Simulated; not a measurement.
# Simulated STM of V monolayer on Mg(0001), started ferromagnetic, part 2 of 3

What would an STM show on V monolayer on Mg(0001), started ferromagnetic at several biases?

Plane-wave DFT, PBE, built-in PAW (the session's first sound run).

So far, work function, upper face (eV): step 2 (relaxation) 3.98.

In doubt: warnings of the run leave room for a lower electronic state, so energies may not be the lowest and differences between runs may mislead.

### 3. Images and spectra

This step: plane-wave DFT, PBE, built-in PAW; Tersoff-Hamann images.

In the Tersoff-Hamann model the current follows the density of the states between the Fermi level and the bias, at the tip's place. That density is a faint tail, so the mesh is dense, empty bands are added and converged tightly, and narrow windows give the spectrum.

input.yaml

```yaml
crystal:
  lattice:
    - [6.42, 0.0, 0.0]
    - [1.605, 2.7799415461, 0.0]
    - [0.0, 0.0, 27.42608]
  atoms:
    - { symbol: Mg, position: [0.0, 0.0, 0.3099239848] }
    - { symbol: Mg, position: [0.5, 0.0, 0.3099239848] }
    - { symbol: Mg, position: [0.33333333, 0.66666667, 0.4049619924] }
    - { symbol: Mg, position: [0.83333333, 0.66666667, 0.4049619924] }
    - { symbol: Mg, position: [7.5e-09, -7.5e-09, 0.5013667398] }
    - { symbol: Mg, position: [0.5000000075, -7.5e-09, 0.5013667398] }
    - { symbol: Mg, position: [0.3333333574, 0.6666666426, 0.5980915416] }
    - { symbol: Mg, position: [0.8333333574, 0.6666666426, 0.5980915416] }
    - { symbol: V, position: [2.97e-08, -2.97e-08, 0.6812133861], spin: 3.0 }
    - { symbol: V, position: [0.5000000297, -2.97e-08, 0.6812133861], spin: 3.0 }
magnetization:
  spin_polarized: true
kpoints:
  mp_grid: { grid: [12, 24, 1] }
hamiltonian:
  xc: pbe
scf:
  occupations: { method: fermi_dirac, width: 0.05 }
  convergence: { dr2_threshold: 1.0e-09 }
  n_extra_bands: 22
efield:
  axis: 3
  dipole_correction: true
  ramp_position: 0.97
  ramp_width: 0.06
output:
  band_densities:
    - { e_range: [-0.2, 0] }
    - { e_range: [-0.7, 0] }
    - { e_range: [-1.5, 0] }
    - { e_range: [0, 0.2] }
    - { e_range: [0, 0.7] }
    - { e_range: [0, 1.5] }
    - { e_range: [-2.0, -1.8] }
    - { e_range: [-1.8, -1.6] }
    - { e_range: [-1.6, -1.4] }
    - { e_range: [-1.4, -1.2] }
    - { e_range: [-1.2, -1.0] }
    - { e_range: [-1.0, -0.8] }
    - { e_range: [-0.8, -0.6] }
    - { e_range: [-0.6, -0.4] }
    - { e_range: [-0.4, -0.2] }
    - { e_range: [0.2, 0.4] }
    - { e_range: [0.4, 0.6] }
    - { e_range: [0.6, 0.8] }
    - { e_range: [0.8, 1.0] }
    - { e_range: [1.0, 1.2] }
    - { e_range: [1.2, 1.4] }
    - { e_range: [1.4, 1.6] }
    - { e_range: [1.6, 1.8] }
    - { e_range: [1.8, 2.0] }
  band_residual_tolerance: 0.0001
  dos: { projected: true, e_range: [-5, 4] }
  write_potential: true
  write_density: true
  volumetric_format: npy
```

The run is started by

```sh
> dft run input.yaml --threads 4 --pin off --max-ram 6144MiB --backend cpu --events-out ev --progress --plain --runs-dir out
```

Numbers of over 12 decimals in the logs are rounded to 6 here.

The program printed:

```text
[...]
Crystal: 10 atoms, lattice volume = 489.479 Å³
Basis set: ecut = 420 eV, 9599 PW (Γ)
Bands: 75, of which v1, the nominal top of the filled ones, is band 53 counted from 1 (52 counted from 0)
Symmetry: 4 space group operations
k-points: 85 of 288 (time reversal used)
[...]
Starting moments: Σ|m| = 6 μB on 2 of 10 sites
[...]
SCF iter   1: F=—  HF=-21210.814796 eV  |F-HF|=—  |Δ(HF+E_count)|=         —  Δρ=1.54e-2 (↑8.35e-3 ↓1.54e-2)  dr2=4.63e1  dr2_m=2.69e-1  M=5.475 μB ∫|m|=5.727 μB  β_m=1.00  ethr=3.10e-3  p=-0.000 e·Å  D=-6.13e-7 V/Å  ΔV_dip=0.00 eV  dr2_dipole=2.54e1  V_vac-E_F(+/−)=5.26/5.26 eV  ⟨swp⟩=11.0  Hψ=69538  notcnv=0  defer=513
[...]
SCF iter  14: F=-21210.201847 eV  HF=-21210.201847 eV  |F-HF|=6.18e-11  |Δ(HF+E_count)|=  5.42e-10  Δρ=1.86e-7 (↑1.86e-7 ↓6.47e-8)  dr2=1.31e-10  dr2_m=5.43e-11  M=6.680 μB ∫|m|=6.918 μB  ethr=1.00e-12  p=-0.023 e·Å  D=-8.58e-3 V/Å  ΔV_dip=0.24 eV  dr2_dipole=1.33e-11  V_vac-E_F(+/−)=3.99/3.75 eV  ⟨swp⟩=18.4  Hψ=65373  notcnv=0
SCF 1 converged in 14 iterations: F = -21210.201847 eV  dr2 = 1.31e-10
[...]
SCF converged after 14 iterations
Magnetization: 6.6797 μB (56.3399 up, 49.6601 down)
Absolute magnetization: 6.9181 μB (∫|ρ↑−ρ↓|, with the PAW one-centre terms)
[...]
Per-site moments (μB) at R_I (Å): [(0.00180125, 1.319268), (0.00180125, 1.319268), (0.00016197, 1.319268), (0.00016197, 1.319268), (-0.00188879, 1.324125), (-0.00188879, 1.324125), (-0.00234622, 1.211919), (-0.00234622, 1.211919), (2.692989, 1.211919), (2.692989, 1.211919)]
Free energy (F): -21210.201847 eV
[...]
Internal energy: -21210.120047 eV  (E = F + TS)
E sigma→0 (E₀):  -21210.160947 eV
Entropy (-TS):   -0.081800 eV (-8.180 meV/atom)
Fermi energy:    0.939354 eV
Dipole field:    D = -0.008575 V/Å  (p = -0.023196 e·Å, saw-weighted, corrected)
Work function:   Φ+ = 3.9879 eV   Φ− = 3.7527 eV
[...]
--- Band table (eV; the first three rows and the last of 170) ---
  k-point 0 ↑: bands = [... 49 lower, -0.3490, -0.1391, -0.0128, 0.3994, 0.4500, 0.4500, 0.6409, 0.7679, ... 18 higher]
  k-point 1 ↑: bands = [... 49 lower, -0.3212, -0.1172, -0.0012, 0.3857, 0.4339, 0.4689, 0.6221, 0.8409, ... 18 higher]
  k-point 2 ↑: bands = [... 49 lower, -0.1073, -0.0526, 0.1262, 0.3444, 0.3890, 0.5249, 0.5305, 0.7993, ... 18 higher]
  k-point 84 ↓: bands = [... 49 lower, 1.3481, 1.8356, 1.8356, 1.8978, 1.8978, 2.5228, 2.5228, 2.7287, ... 18 higher]
--- Band densities, each state counted as filled ---
  window                                       electrons  max residual (eV)  cut levels
  e_range: [-0.2, 0]                 1.291667 + 0.597222             1.9e-6           0
  e_range: [-0.7, 0]                 4.020833 + 1.975694             1.9e-6           0
  e_range: [-1.5, 0]                 8.760417 + 3.725694             2.3e-6           0
  e_range: [0, 0.2]                  1.125000 + 0.715278             7.2e-6           0
  e_range: [0, 0.7]                  2.989583 + 2.482639             1.6e-5           0
  e_range: [0, 1.5]                  5.604167 + 6.854167             4.5e-5           0
  e_range: [-2, -1.8]                0.708333 + 0.440972             1.2e-6           0
  e_range: [-1.8, -1.6]              0.750000 + 0.479167             7.7e-7           0
  e_range: [-1.6, -1.4]              0.805556 + 0.333333             6.8e-7           0
  e_range: [-1.4, -1.2]              0.718750 + 0.416667             8.6e-7           0
  e_range: [-1.2, -1]                0.982639 + 0.479167             2.3e-6           0
  e_range: [-1, -0.8]                1.635417 + 0.375000             2.1e-6           0
  e_range: [-0.8, -0.6]              1.645833 + 0.437500             1.8e-6           0
  e_range: [-0.6, -0.4]              1.135417 + 0.652778             1.9e-6           0
  e_range: [-0.4, -0.2]              0.906250 + 0.579861             1.6e-6           0
  e_range: [0.2, 0.4]                0.798611 + 0.604167             7.8e-6           0
  e_range: [0.4, 0.6]                0.715278 + 0.788194             7.3e-6           0
  e_range: [0.6, 0.8]                0.642361 + 0.645833             4.3e-5           0
  e_range: [0.8, 1]                  0.715278 + 0.486111             1.2e-5           0
  e_range: [1, 1.2]                  0.541667 + 1.239583             1.7e-5           0
  e_range: [1.2, 1.4]                0.628472 + 1.642361             4.5e-5           0
  e_range: [1.4, 1.6]                0.750000 + 1.201389             1.7e-5           0
  e_range: [1.6, 1.8]                0.500000 + 0.725694             2.1e-5           0
  e_range: [1.8, 2]                  0.486111 + 0.986111             3.0e-5           0
```

The job ended after 4.8 min (4 threads of Arm Neoverse V1, shared host; peak memory 5.7 GiB).

Numbers from this step:

| Property | Result |
| --- | --- |
| energy at zero smearing | -21210.1609 eV |
| total moment | 6.680 μB |
| work function, upper face | 3.988 eV |
| work function, lower face | 3.753 eV |
| dipole along the normal | -0.02320 e·Å |
| decay constant at -0.2 V | 1.116 Å⁻¹ |
| decay constant at -0.7 V | 1.059 Å⁻¹ |
| decay constant at -1.5 V | 1.110 Å⁻¹ |
| decay constant at +0.2 V | 1.108 Å⁻¹ |
| decay constant at +0.7 V | 0.9919 Å⁻¹ |
| decay constant at +1.5 V | 0.8909 Å⁻¹ |
| step between the vacuum levels | 0.2352 eV |

Tip height over the top atom over a1 and a2. Constant current at the density 8.888e-07 e/Å^3, sample bias +0.2 V.

Values in Å, 12 rows by 16 columns, each cell a mean:
```
5.013 5.011 5.005 4.998 4.995 4.998 5.004 5.011 5.013 5.010 5.004 4.997 4.995 4.999 5.006 5.011
5.010 5.010 5.005 4.999 4.995 4.996 5.001 5.007 5.011 5.010 5.004 4.997 4.994 4.996 5.002 5.008
5.007 5.008 5.004 4.999 4.994 4.993 4.996 5.003 5.007 5.007 5.004 4.998 4.993 4.994 4.998 5.003
5.002 5.004 5.002 4.998 4.994 4.992 4.994 4.998 5.002 5.004 5.002 4.997 4.993 4.992 4.995 4.999
4.998 5.000 4.999 4.997 4.994 4.992 4.993 4.995 4.998 5.000 4.999 4.996 4.994 4.992 4.993 4.995
4.995 4.996 4.997 4.996 4.995 4.994 4.994 4.995 4.995 4.996 4.996 4.996 4.995 4.994 4.994 4.995
4.995 4.995 4.994 4.995 4.996 4.997 4.997 4.997 4.996 4.995 4.994 4.995 4.996 4.997 4.997 4.997
4.998 4.996 4.994 4.994 4.996 4.999 5.001 5.000 4.998 4.995 4.993 4.994 4.997 5.000 5.001 5.000
5.003 4.999 4.995 4.994 4.997 5.001 5.005 5.005 5.002 4.998 4.994 4.994 4.997 5.002 5.005 5.005
5.007 5.003 4.997 4.995 4.997 5.002 5.008 5.009 5.007 5.001 4.997 4.995 4.997 5.003 5.008 5.009
5.011 5.007 5.000 4.996 4.996 5.002 5.008 5.012 5.011 5.005 4.999 4.996 4.997 5.003 5.009 5.012
5.014 5.010 5.003 4.997 4.996 5.001 5.007 5.013 5.013 5.008 5.002 4.996 4.996 5.001 5.009 5.013
```
Columns: a1 from 0 to 0.978; rows upwards: a2 from 0 to 0.958.

Tip height over the top atom over a1 and a2. Constant current at the density 4.799e-04 e/Å^3, sample bias +0.7 V.

Ten even steps from '_' (2.967 Å) to '@' (3.055 Å):
```
@@@@%%**--....::==**%%@@@@%%**==::....--**%%@@
@@@@%%**--::....--++%%@@@@%%**==::....--++##@@
%%@@%%**==::....::++##%%@@%%##==::....::==**%%
%%%%##**==::....::==**##%%%%**==::..__..--++##
######**==::..__..--++**####**==::..__..::==**
++****++==::..__..::==++******==::..____..--++
==++++++--::..____..--==++++++==::..____..::==
--======--::..____..::--======--::..______..--
::------::::..______..::--------::..______..::
..::::::::....______....::::::::....______....
..............................................
..............................................
....______......::::......________....::::::..
....________..::::::::::..________..::::::::::
::..________..::------::..________..::--------
--::..______..--======--::..______..::--======
==--..______..--==++++++--::______..::==++++++
++==::..____..--++******==--..____..--++******
##++--..____..--++######**==::____..--++**####
%%**==::..__..--++##%%%%##++::..__..--++##%%%%
%%##++--..__..--++##%%%%##**--..__..--++##%%@@
@@%%**==::....--++##@@@@%%##==::....::++##%%@@
@@%%##==::....--++##@@@@@@##++--....::==##%%@@
@@@@##++--....::==##@@@@@@%%**--....::==**%%@@
```
Columns: a1 from 0 to 0.978; rows upwards: a2 from 0 to 0.958.

Tip height over the top atom over a1 and a2. Constant current at the density 4.976e-04 e/Å^3, sample bias +0.7 V, tip polarisation 0.4 along the up spin.

Ten even steps from '0' (2.94 Å) to '9' (3.09 Å):
```
99863112468998642113689
99864211368998742113579
89864211257898752112468
88864200246788752101357
77764200135677652101246
66654200024566642100135
55654200013456542100124
34543200002345432100013
23433200001234332100012
22332110001123322100001
11222110001112221100001
11111111111111111111111
11000111221111001112221
21000012232210000122322
21000012343321000123433
32100013454431000134454
53200023556532000134565
64210023567653100135676
75310024577764200135777
86421024678875310135788
87531113689986421135789
98642113689987421135799
99752113579997531125799
99753112579998632124689
```
Columns: a1 from 0 to 0.978; rows upwards: a2 from 0 to 0.958.

Tip height over the top atom over a1 and a2. Constant current at the density 8.292e-07 e/Å^3, sample bias -0.2 V.

Ten even steps from '0' (4.992 Å) to '9' (5.013 Å):
```
99863112468998642113689
99863211358998742113579
99864211257898742112468
88864200246788642101357
77764200135677642100246
66654200023566642100135
45553200012456542100124
34543200002345432100013
23433100001233332100012
22332110001123322100001
11222110001112221100001
11111111111111111111111
11111111111111111111111
21000112222211001122222
21100112333221000123333
32100013444421000124444
43200023455532100134555
64210023566643100135666
75310023577764210135777
86421123678875311135788
97531113689986421135799
98642113589997421135799
99742113579997531124799
99853112479998631124689
```
Columns: a1 from 0 to 0.978; rows upwards: a2 from 0 to 0.958.

Density over a1 and a2. Constant height 5 Å over the top atom, sample bias +0.2 V, tip polarisation 0.4 along the up spin.

Ten even steps from '0' (6.27 × 1e-7 e/Å³) to '9' (7.01 × 1e-7 e/Å³):
```
99853212468998642123589
99863211357998642112578
89864211246898642112468
78764200135788642101357
67754200124677642100246
56653200023566542100135
45553200012455542100124
34543200002345432100013
23443200001234432100012
23332210001223332100001
12222110001122222100011
12222111111112221111111
11111111111111111111111
21111122222221111222222
22111122333321111223333
32211123444332111234444
43211123455542111234555
54321124566643211235666
65421124577764211235677
76431124578875321235788
87532124678876421235789
98642123579987431235789
98742123579997532124789
99753112479998632124689
```
Columns: a1 from 0 to 0.978; rows upwards: a2 from 0 to 0.958.

The local density of states 4 A over the top atom by energy, zero at the Fermi level; values in e/(Å³ eV):

| energy (eV) | mean over the cell | over the first top atom | over the second top atom | over V (atom 9) |
| --- | --- | --- | --- | --- |
| -1.90 | 1.7e-5 | 1.6e-5 | 1.6e-5 | 1.6e-5 |
| -1.70 | 1.4e-5 | 1.3e-5 | 1.3e-5 | 1.3e-5 |
| -1.50 | 1.6e-5 | 1.5e-5 | 1.5e-5 | 1.5e-5 |
| -1.30 | 1.8e-5 | 1.6e-5 | 1.6e-5 | 1.6e-5 |
| -1.10 | 2.5e-5 | 2.2e-5 | 2.3e-5 | 2.2e-5 |
| -0.90 | 8.2e-5 | 8.0e-5 | 8.0e-5 | 8.0e-5 |
| -0.70 | 2.0e-4 | 2.0e-4 | 2.0e-4 | 2.0e-4 |
| -0.50 | 1.4e-4 | 1.4e-4 | 1.4e-4 | 1.4e-4 |
| -0.30 | 3.7e-5 | 3.5e-5 | 3.5e-5 | 3.5e-5 |
| -0.10 | 3.9e-5 | 4.2e-5 | 4.2e-5 | 4.2e-5 |
| 0.10 | 4.2e-5 | 4.4e-5 | 4.4e-5 | 4.4e-5 |
| 0.30 | 9.6e-5 | 1.0e-4 | 1.0e-4 | 1.0e-4 |
| 0.50 | 1.1e-4 | 1.1e-4 | 1.1e-4 | 1.1e-4 |
| 0.70 | 1.2e-4 | 1.3e-4 | 1.3e-4 | 1.3e-4 |
| 0.90 | 1.3e-4 | 1.3e-4 | 1.3e-4 | 1.3e-4 |
| 1.10 | 2.4e-4 | 2.2e-4 | 2.2e-4 | 2.2e-4 |
| 1.30 | 0.00139 | 0.00141 | 0.00141 | 0.00141 |
| 1.50 | 2.3e-4 | 2.1e-4 | 2.1e-4 | 2.1e-4 |
| 1.70 | 1.9e-4 | 2.0e-4 | 2.0e-4 | 2.0e-4 |
| 1.90 | 2.5e-4 | 2.6e-4 | 2.6e-4 | 2.6e-4 |

Table of spin polarisation of the vacuum states at 4 A by energy, zero at the Fermi level:

| energy (eV) | mean over the cell | over the first top atom | over the second top atom | over V (atom 9) |
| --- | --- | --- | --- | --- |
| -1.90 | 0.303 | 0.265 | 0.265 | 0.265 |
| -1.70 | 0.332 | 0.267 | 0.268 | 0.267 |
| -1.50 | 0.206 | 0.123 | 0.124 | 0.123 |
| -1.30 | 0.258 | 0.169 | 0.169 | 0.169 |
| -1.10 | 0.499 | 0.431 | 0.431 | 0.431 |
| -0.90 | 0.873 | 0.870 | 0.870 | 0.870 |
| -0.70 | 0.934 | 0.934 | 0.934 | 0.934 |
| -0.50 | 0.717 | 0.720 | 0.720 | 0.720 |
| -0.30 | -0.330 | -0.413 | -0.412 | -0.413 |
| -0.10 | -0.419 | -0.301 | -0.301 | -0.301 |
| 0.10 | -0.570 | -0.431 | -0.431 | -0.431 |
| 0.30 | 0.243 | 0.310 | 0.309 | 0.310 |
| 0.50 | 0.313 | 0.380 | 0.380 | 0.380 |
| 0.70 | 0.446 | 0.504 | 0.503 | 0.504 |
| 0.90 | 0.466 | 0.530 | 0.529 | 0.530 |
| 1.10 | -0.202 | -0.110 | -0.110 | -0.110 |
| 1.30 | -0.744 | -0.734 | -0.734 | -0.734 |
| 1.50 | 0.423 | 0.584 | 0.583 | 0.584 |
| 1.70 | 0.907 | 0.897 | 0.897 | 0.897 |
| 1.90 | 0.791 | 0.749 | 0.750 | 0.749 |

States from 0 to 0.2 eV. Planar mean of the window's density against height over the top atom:

| height over the top atom (Å) | planar mean of the window's density (e/Å³) |
| --- | --- |
| 1.50 | 0.00203 |
| 1.75 | 0.00115 |
| 2.00 | 6.6e-4 |
| 2.25 | 3.8e-4 |
| 2.50 | 2.2e-4 |
| 2.75 | 1.3e-4 |
| 3.00 | 7.5e-5 |
| 3.25 | 4.3e-5 |
| 3.50 | 2.5e-5 |
| 3.75 | 1.4e-5 |
| 4.00 | 8.3e-6 |
| 4.25 | 4.8e-6 |
| 4.50 | 2.7e-6 |
| 4.75 | 1.6e-6 |
| 5.00 | 8.9e-7 |
| 5.25 | 5.1e-7 |
| 5.50 | 2.9e-7 |
| 5.75 | 1.6e-7 |
| 6.00 | 9.3e-8 |
| 6.25 | 5.2e-8 |
| 6.50 | 3.0e-8 |
| 6.75 | 1.7e-8 |
| 7.00 | 9.2e-9 |

Projected DOS per atom over height of the atomic layer and energy from the Fermi level. Layers: Mg2 Mg2 Mg2 Mg2 V2 from below.

Ten even steps from '_' (0.05 states/eV) to '@' (3.05 states/eV), each cell a mean:
```
________..
________::
________--
________**
________++
________--
________%%
________++
________++
________@@
________**
________@@
________**
________==
________::
________..
________..
__________
__________
__________
__________
__________
```
Columns: height of the atomic layer (Å) from 8.5 to 18.7 (not evenly spaced); rows upwards: energy from the Fermi level (eV) from -4.97 to 3.92.

Site moment by atom:

| atom | site moment (μB) |
| --- | --- |
| Mg1 | 0.00 |
| Mg2 | 0.00 |
| Mg3 | 0.00 |
| Mg4 | 0.00 |
| Mg5 | 0.00 |
| Mg6 | 0.00 |
| Mg7 | 0.00 |
| Mg8 | 0.00 |
| V9 | 2.69 |
| V10 | 2.69 |

Spin density in the ca plane at fractional y = 0.000, with atoms of Mg and V within 0.2 Å of it.

Ten even steps from '0' (0.0 e/Å³) to '9' (2.8 e/Å³), each cell a mean:
```
00000000000000000000000147410000000000000000
00000000000000000000000011100000000000000000
00000000000000000000000000000000000000000000
00000000000000000000000000000000000000000000
00000000000000000000000000000000000000000000
00000000000000000000000000000000000000000000
00000000000000000000000012100000000000000000
00000000000000000000000147410000000000000000
00000000000000000000000159610000000000000000
00000000000000000000000024210000000000000000
00000000000000000000000000000000000000000000
00000000000000000000000000000000000000000000
00000000000000000000000000000000000000000000
00000000000000000000000000000000000000000000
00000000000000000000000000000000000000000000
00000000000000000000000024210000000000000000
00000000000000000000000159620000000000000000
```
Columns run along c (16.0 Å, from fractional 0.35 to 0.93 of the cell), rows up along a (6.4 Å). Atoms in or near the plane, at fractional coordinates: Mg at (0.50, 0.00), Mg at (0.50, 0.50), V at (0.68, 0.00), V at (0.68, 0.50).

Band density in the ca plane at fractional y = 0.000, with atoms of Mg and V within 0.2 Å of it.

Values in Å⁻³, 9 rows by 16 columns, each cell a mean:
```
0.00 0.01 0.00 0.00 0.00 0.01 0.00 0.00 0.06 0.18 0.01 0.00 0.00 0.00 0.00 0.00
0.00 0.00 0.00 0.00 0.00 0.00 0.00 0.00 0.01 0.01 0.01 0.00 0.00 0.00 0.00 0.00
0.00 0.00 0.00 0.00 0.00 0.00 0.00 0.00 0.01 0.01 0.00 0.00 0.00 0.00 0.00 0.00
0.00 0.01 0.00 0.00 0.00 0.01 0.00 0.00 0.05 0.11 0.01 0.00 0.00 0.00 0.00 0.00
0.00 0.01 0.01 0.00 0.00 0.01 0.00 0.00 0.08 0.33 0.01 0.00 0.00 0.00 0.00 0.00
0.00 0.00 0.00 0.00 0.00 0.00 0.00 0.00 0.03 0.05 0.01 0.00 0.00 0.00 0.00 0.00
0.00 0.00 0.00 0.00 0.00 0.00 0.00 0.00 0.01 0.01 0.00 0.00 0.00 0.00 0.00 0.00
0.00 0.00 0.00 0.00 0.00 0.00 0.00 0.00 0.02 0.03 0.01 0.00 0.00 0.00 0.00 0.00
0.00 0.01 0.01 0.00 0.00 0.01 0.00 0.00 0.08 0.28 0.01 0.00 0.00 0.00 0.00 0.00
```
Columns run along c (16.0 Å, from fractional 0.35 to 0.93 of the cell), rows up along a (6.4 Å). Atoms in or near the plane, at fractional coordinates: Mg at (0.50, 0.00), Mg at (0.50, 0.50), V at (0.68, 0.00), V at (0.68, 0.50).

(Continued in part 3 of 3.)

[Logs are printed without paths, hosts, clocks, repeated set-up lines and the standing remarks that a program may print on its own settings, such as how far it seeks lower states.]

[Hosts, paths, dates, database ids (printed as entryN), source tags and the programs' standing remarks are cut or masked in the printed files.]
